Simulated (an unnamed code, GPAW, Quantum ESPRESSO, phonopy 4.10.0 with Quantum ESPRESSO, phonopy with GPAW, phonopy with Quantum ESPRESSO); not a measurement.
# KMgI3 (Pm-3m): frozen phonons in the unit cell, part 3 of 3

Aim: the zone-centre modes of KMgI3 (Pm-3m) from the forces on displaced atoms, in more than one program.

unnamed code; DFT PBE, scalar-relativistic, plane waves, PAW (first level; the others are named where they enter).

So far, highest optical zone-centre mode (no LO-TO term) (cm⁻¹): step 6 (reference phonons by linear response, PBE) 142; step 8 (from forces to phonons, GPAW PBE) 142.

The structure was built from a prototype and need not be the compound's stable phase.

## 10. Forces on displaced atoms, Quantum ESPRESSO PBE

Plane waves with SSSP efficiency potentials: the basis doesn't move with the atoms and converges with the cutoff.

This step: DFT PBE, scalar-relativistic, plane waves, SSSP efficiency pseudopotentials (Quantum ESPRESSO 7.5).

forces.py

```python
import os
import numpy as np
from ase.io import read, write
from ase.calculators.espresso import Espresso, EspressoProfile
from glob import glob

def calculator(label):
    return Espresso(profile=EspressoProfile(command='mpirun -n 2 pw.x -nk 2', pseudo_dir=os.path.abspath('pseudo')), directory=label,
                    pseudopotentials={'K': 'K.upf', 'Mg': 'Mg.upf', 'I': 'I.upf'}, kpts=(4, 4, 4),
                    input_data=dict(ecutwfc=60.0, ecutrho=480.0, occupations='smearing', smearing='gaussian', degauss=0.002, conv_thr=1e-10,
                                    mixing_beta=0.7, electron_maxstep=200, tprnfor=True, tstress=False))

forces = []
for name in sorted(glob('POSCAR-*')):
    atoms = read(name, format='vasp')
    atoms.calc = calculator(name.replace('POSCAR', 'disp'))
    forces.append(atoms.get_forces())
    print(name, 'energy', round(atoms.get_potential_energy(), 6), 'eV  largest force', round(float(abs(forces[-1]).max()), 5), 'eV/A', flush=True)
np.save('forces.npy', np.array(forces))
```

POSCAR

```
K  Mg I 
 1.0000000000000000
     5.8539717939000004    0.0000000000000000    0.0000000000000000
     0.0000000000000000    5.8539717939000004    0.0000000000000000
     0.0000000000000000    0.0000000000000000    5.8539717939000004
 K   Mg  I  
   1   1   3
Direct
  0.0000000000000000  0.0000000000000000  0.0000000000000000
  0.4999999999999999  0.4999999999999999  0.4999999999999999
  0.4999999999999999  0.4999999999999999  0.0000000000000000
  0.4999999999999999  0.0000000000000000  0.4999999999999999
  0.0000000000000000  0.4999999999999999  0.4999999999999999
```

displace.py

```python
import phonopy
from phonopy.interface.calculator import read_crystal_structure, write_supercells_with_displacements

cell, info = read_crystal_structure('POSCAR', interface_mode='vasp')
ph = phonopy.Phonopy(cell, supercell_matrix=[1, 1, 1], primitive_matrix='P')
ph.generate_displacements(distance=0.02)
write_supercells_with_displacements('vasp', ph.supercell, ph.supercells_with_displacements)
ph.save('phonopy_disp.yaml')
print(len(ph.supercells_with_displacements), 'displaced supercells of', len(ph.supercell), 'atoms')
```

Launch:

```console
python displace.py
python forces.py
```

Log:

```text
POSCAR-001 energy -17466.772676 eV  largest force 0.0014 eV/A
POSCAR-002 energy -17466.772435 eV  largest force 0.03304 eV/A
POSCAR-003 energy -17466.772273 eV  largest force 0.04949 eV/A
```

The largest force components lie between 0.0014 and 0.049 eV/Å; forces this small want a tight SCF.

## 11. From forces to phonons, Quantum ESPRESSO PBE

phonons.py

```python
import numpy as np
import phonopy

ph = phonopy.load('phonopy_disp.yaml', produce_fc=False, is_nac=False)
f = np.load('forces.npy')
ph.forces = f - f.mean(axis=1, keepdims=True)
ph.produce_force_constants()
ph.symmetrize_force_constants()
ph.run_qpoints([[0, 0, 0]])
print('THz', np.round(ph.qpoints.frequencies[0], 3))
ph.set_irreps([0, 0, 0], degeneracy_tolerance=0.05)
ph.show_irreps()
```

Launch:

```console
python phonons.py
```

Log:

```text
THz [-0.715 -0.715 -0.715 -0.     0.     0.     0.682  0.682  0.682  1.473
  1.473  1.473  4.153  4.153  4.153]

-------------------------------
  Irreducible representations
-------------------------------
q-point: [0. 0. 0.]
Point group: m-3m
Point group at q-point: m-3m

Original rotation matrices:

     1         2         3         4         5         6
 --------  --------  --------  --------  --------  --------
  1  0  0  -1  0  0   0 -1  0   0  1  0  -1  0  0   1  0  0
  0  1  0   0 -1  0   1  0  0  -1  0  0   0 -1  0   0  1  0
  0  0  1   0  0 -1   0  0  1   0  0 -1   0  0  1   0  0 -1

     7         8         9        10        11        12
 --------  --------  --------  --------  --------  --------
  0  1  0   0 -1  0   1  0  0  -1  0  0   0 -1  0   0  1  0
 -1  0  0   1  0  0   0 -1  0   0  1  0  -1  0  0   1  0  0
  0  0  1   0  0 -1   0  0 -1   0  0  1   0  0 -1   0  0  1

    13        14        15        16        17        18
 --------  --------  --------  --------  --------  --------
 -1  0  0   1  0  0   0  1  0   0 -1  0   0  0  1   0  0 -1
  0  1  0   0 -1  0   1  0  0  -1  0  0   1  0  0  -1  0  0
  0  0 -1   0  0  1   0  0 -1   0  0  1   0  1  0   0 -1  0

    19        20        21        22        23        24
 --------  --------  --------  --------  --------  --------
  0  0  1   0  0 -1   0  0  1   0  0 -1   0  0  1   0  0 -1
  0 -1  0   0  1  0  -1  0  0   1  0  0   0  1  0   0 -1  0
  1  0  0  -1  0  0   0 -1  0   0  1  0  -1  0  0   1  0  0

    25        26        27        28        29        30
 --------  --------  --------  --------  --------  --------
  0  0 -1   0  0  1   0  0 -1   0  0  1   0  0 -1   0  0  1
  1  0  0  -1  0  0   0 -1  0   0  1  0  -1  0  0   1  0  0
  0 -1  0   0  1  0  -1  0  0   1  0  0   0  1  0   0 -1  0

    31        32        33        34        35        36
 --------  --------  --------  --------  --------  --------
  0  0 -1   0  0  1   0  1  0   0 -1  0   1  0  0  -1  0  0
[...]
37        38        39        40        41        42
 --------  --------  --------  --------  --------  --------
[...]
43        44        45        46        47        48
 --------  --------  --------  --------  --------  --------
[...]
Transformation matrix:

 1.000  0.000  0.000
 0.000  1.000  0.000
 0.000  0.000  1.000

Rotation matrices after transformation matrix:

     E         i        C4        S4       C4^2       sgh
 --------  --------  --------  --------  --------  --------
[...]
C4        S4       C4^2       sgh       C2        sgd
 --------  --------  --------  --------  --------  --------
[...]
C4^2       sgh       C2        sgd       C3        S6
 --------  --------  --------  --------  --------  --------
[...]
C2        sgd       C3        S6        C4        S4
 --------  --------  --------  --------  --------  --------
[...]
C3        S6        C2        sgd       C3        S6
 --------  --------  --------  --------  --------  --------
[...]
C4        S4        C3        S6        C4        S4
 --------  --------  --------  --------  --------  --------
[...]
0  1  0   0 -1  0   0  0  1   0  0 -1   0  0  1   0  0 -1
  1  0  0  -1  0  0   1  0  0  -1  0  0   0 -1  0   0  1  0

    C3        S6        C2        sgd       C3        S6
 --------  --------  --------  --------  --------  --------
  0 -1  0   0  1  0  -1  0  0   1  0  0   0 -1  0   0  1  0
  0  0  1   0  0 -1   0  0  1   0  0 -1   0  0 -1   0  0  1
 -1  0  0   1  0  0   0  1  0   0 -1  0   1  0  0  -1  0  0

    C2        sgd       C3        S6        C4        S4
 --------  --------  --------  --------  --------  --------
 -1  0  0   1  0  0   0  1  0   0 -1  0   1  0  0  -1  0  0
  0  0 -1   0  0  1   0  0 -1   0  0  1   0  0 -1   0  0  1
  0 -1  0   0  1  0  -1  0  0   1  0  0   0  1  0   0 -1  0

Character table:

  1 (  -0.715): T1u
    ( 3,   0.0) ( 3, 180.0) ( 1,   0.0) ( 1, 180.0) ( 1, 180.0) ( 1,   0.0)
    ( 1,   0.0) ( 1, 180.0) ( 1, 180.0) ( 1,   0.0) ( 1, 180.0) ( 1,   0.0)
    ( 1, 180.0) ( 1,   0.0) ( 1, 180.0) ( 1,   0.0) ( 0,   0.0) ( 0,   0.0)
    ( 1, 180.0) ( 1,   0.0) ( 0,   0.0) ( 0,   0.0) ( 1,   0.0) ( 1, 180.0)
    ( 0,   0.0) ( 0,   0.0) ( 1, 180.0) ( 1,   0.0) ( 0,   0.0) ( 0,   0.0)
    ( 1,   0.0) ( 1, 180.0) ( 0,   0.0) ( 0,   0.0) ( 1,   0.0) ( 1, 180.0)
    ( 0,   0.0) ( 0,   0.0) ( 1, 180.0) ( 1,   0.0) ( 0,   0.0) ( 0,   0.0)
    ( 1, 180.0) ( 1,   0.0) ( 0,   0.0) ( 0,   0.0) ( 1,   0.0) ( 1, 180.0)

  4 (  -0.000): T1u
    ( 3,   0.0) ( 3, 180.0) ( 1,   0.0) ( 1, 180.0) ( 1, 180.0) ( 1,   0.0)
    ( 1,   0.0) ( 1, 180.0) ( 1, 180.0) ( 1,   0.0) ( 1, 180.0) ( 1,   0.0)
    ( 1, 180.0) ( 1,   0.0) ( 1, 180.0) ( 1,   0.0) ( 0,   0.0) ( 0,   0.0)
    ( 1, 180.0) ( 1,   0.0) ( 0,   0.0) ( 0,   0.0) ( 1,   0.0) ( 1, 180.0)
    ( 0,   0.0) ( 0,   0.0) ( 1, 180.0) ( 1,   0.0) ( 0,   0.0) ( 0,   0.0)
    ( 1,   0.0) ( 1, 180.0) ( 0,   0.0) ( 0,   0.0) ( 1,   0.0) ( 1, 180.0)
    ( 0,   0.0) ( 0,   0.0) ( 1, 180.0) ( 1,   0.0) ( 0,   0.0) ( 0,   0.0)
    ( 1, 180.0) ( 1,   0.0) ( 0,   0.0) ( 0,   0.0) ( 1,   0.0) ( 1, 180.0)

  7 (   0.682): T2u
[...]
10 (   1.473): T1u
[...]
13 (   4.153): T1u
    ( 3,   0.0) ( 3, 180.0) ( 1,   0.0) ( 1, 180.0) ( 1, 180.0) ( 1,   0.0)
    ( 1,   0.0) ( 1, 180.0) ( 1, 180.0) ( 1,   0.0) ( 1, 180.0) ( 1,   0.0)
    ( 1, 180.0) ( 1,   0.0) ( 1, 180.0) ( 1,   0.0) ( 0,   0.0) ( 0,   0.0)
    ( 1, 180.0) ( 1,   0.0) ( 0,   0.0) ( 0,   0.0) ( 1,   0.0) ( 1, 180.0)
    ( 0,   0.0) ( 0,   0.0) ( 1, 180.0) ( 1,   0.0) ( 0,   0.0) ( 0,   0.0)
    ( 1,   0.0) ( 1, 180.0) ( 0,   0.0) ( 0,   0.0) ( 1,   0.0) ( 1, 180.0)
    ( 0,   0.0) ( 0,   0.0) ( 1, 180.0) ( 1,   0.0) ( 0,   0.0) ( 0,   0.0)
    ( 1, 180.0) ( 1,   0.0) ( 0,   0.0) ( 0,   0.0) ( 1,   0.0) ( 1, 180.0)
```

Numbers from this step:

```
highest optical zone-centre mode (no LO-TO term) : 138.5 cm⁻¹
lowest optical zone-centre mode                  : -23.83 cm⁻¹
```

No LO-TO term; unit eigenvectors of the mass-weighted matrix. Modes at Γ, with each element's share of the kinetic energy (negative means imaginary):

```
mode  frequency (cm⁻¹)  symmetry  K %  Mg %  I %
   1             -23.8       T1u   88     0   12
   2             -23.8       T1u   88     0   12
   3             -23.8       T1u   88     0   12
   4               0.0       T1u    9     5   86
   5               0.0       T1u    9     5   86
   6               0.0       T1u    9     5   86
   7              22.8       T2u    0     0  100
   8              22.8       T2u    0     0  100
   9              22.8       T2u    0     0  100
  10              49.1       T1u    3    32   65
  11              49.1       T1u    3    32   65
  12              49.1       T1u    3    32   65
  13             138.5       T1u    0    62   38
  14             138.5       T1u    0    62   38
  15             138.5       T1u    0    62   38
```

The highest optical mode goes from 142 cm⁻¹ in the first level to 139 cm⁻¹ in the same cell.

## 12. Side by side: unnamed-code PBE and Quantum ESPRESSO PBE SSSP efficiency 60

Worked out from the results:

```
root-mean-square difference : 2.18 cm⁻¹
largest difference          : 3.1 cm⁻¹
```

Optical modes, paired by symmetry label. Frequencies side by side, by row:

```
q (reciprocal lattice)  mode  unnamed PBE (cm⁻¹)  Quantum ESPRESSO PBE SSSP efficiency 60 (cm⁻¹)
                 0 0 0     1              -24.4                                           -23.8
                 0 0 0     2              -24.4                                           -23.8
                 0 0 0     3              -24.4                                           -23.8
                 0 0 0     7               24.1                                            22.8
                 0 0 0     8               24.1                                            22.8
                 0 0 0     9               24.1                                            22.8
                 0 0 0    10               51.8                                            49.1
                 0 0 0    11               51.8                                            49.1
                 0 0 0    12               51.8                                            49.1
                 0 0 0    13              141.6                                           138.5
                 0 0 0    14              141.6                                           138.5
                 0 0 0    15              141.6                                           138.5
```

The largest difference on the solved modes is 3.1 cm⁻¹, 2.2 % of the first level's highest frequency, on a mode that goes from 142 to 138 cm⁻¹.

## 13. The ladder

Results are set side by side.

Optical modes at the zone centre, no LO-TO term. Levels:

```
                                  level  volume (Å³/atom)  highest (cm⁻¹)  median (cm⁻¹)  lowest optical (cm⁻¹)  imaginary modes  CPU time (s)
                            unnamed PBE             40.12           141.6             38                  -24.4                3         183.2
                           GPAW PBE 600             40.12           141.7           37.6                  -24.9                3             -
Quantum ESPRESSO PBE SSSP efficiency 60             40.12           138.5           35.9                  -23.8                3             -
```

The highest mode spans 138.5 to 141.7 cm⁻¹ over the rows.

## 14. Results

- space group after relaxation: Pm-3m
- volume per atom: 40.1 Å³
- gap on the k-mesh: 1.19 eV
- highest and lowest optical mode, unnamed-code PBE: 142 and -24 cm⁻¹
- highest and lowest optical mode, GPAW PBE 600: 142 and -25 cm⁻¹
- highest and lowest optical mode, Quantum ESPRESSO PBE SSSP efficiency 60: 138 and -24 cm⁻¹
- highest optical zone-centre mode (no LO-TO term) (first level): 141.6 cm⁻¹

With unnamed-code PBE the optical modes of KMgI3 at the zone centre run from 24i to 142 cm⁻¹, so the structure is a saddle point at this level. Without the LO-TO term the highest polar mode is the transverse one. In the first level's cell, GPAW PBE 600 misses unnamed-code PBE by 0.23 %, and Quantum ESPRESSO PBE SSSP efficiency 60, the farthest of those kept, misses it by 1.5 % of its highest frequency (root mean square). GPAW PBE 600 and Quantum ESPRESSO PBE SSSP efficiency 60 stand 1.5 % apart by the same measure. The unnamed code's log warns that its response is not converged in the k mesh. Imaginary modes count as negative numbers here; near zero a small change of the force constants moves a frequency far, so these shares overstate differences in soft modes and another measure could rank the levels otherwise. Where modes are paired by rank, a crossing of modes can hide larger changes than these shares show. Run on this crystal but set aside and not shown: SIESTA PBE TZP (a grid too coarse for forces; it missed the first level by 18 % in the root mean square). Every level has imaginary modes at the zone centre, so this structure is a saddle point. No LO-TO term was added to the displaced-cell results, so polar modes near Γ lack their splitting. These are harmonic frequencies at zero temperature: anharmonic shifts and linewidths and thermal expansion are left out. Spin-orbit coupling is left out, which can matter for the heavy elements here. The unnamed code's log warns that force constants on this k mesh are to be taken as unconverged. The structure is a hypothetical one, built on a prototype.

[Host names and launcher messages were left out of these logs when they were recorded.]

[Logs are printed without paths, hosts, clocks, repeated set-up lines and the standing remarks that a program may print on its own settings, such as how far it seeks lower states.]

[Hosts, paths, dates, database ids (printed as entryN), source tags and the programs' standing remarks are cut or masked in the printed files.]
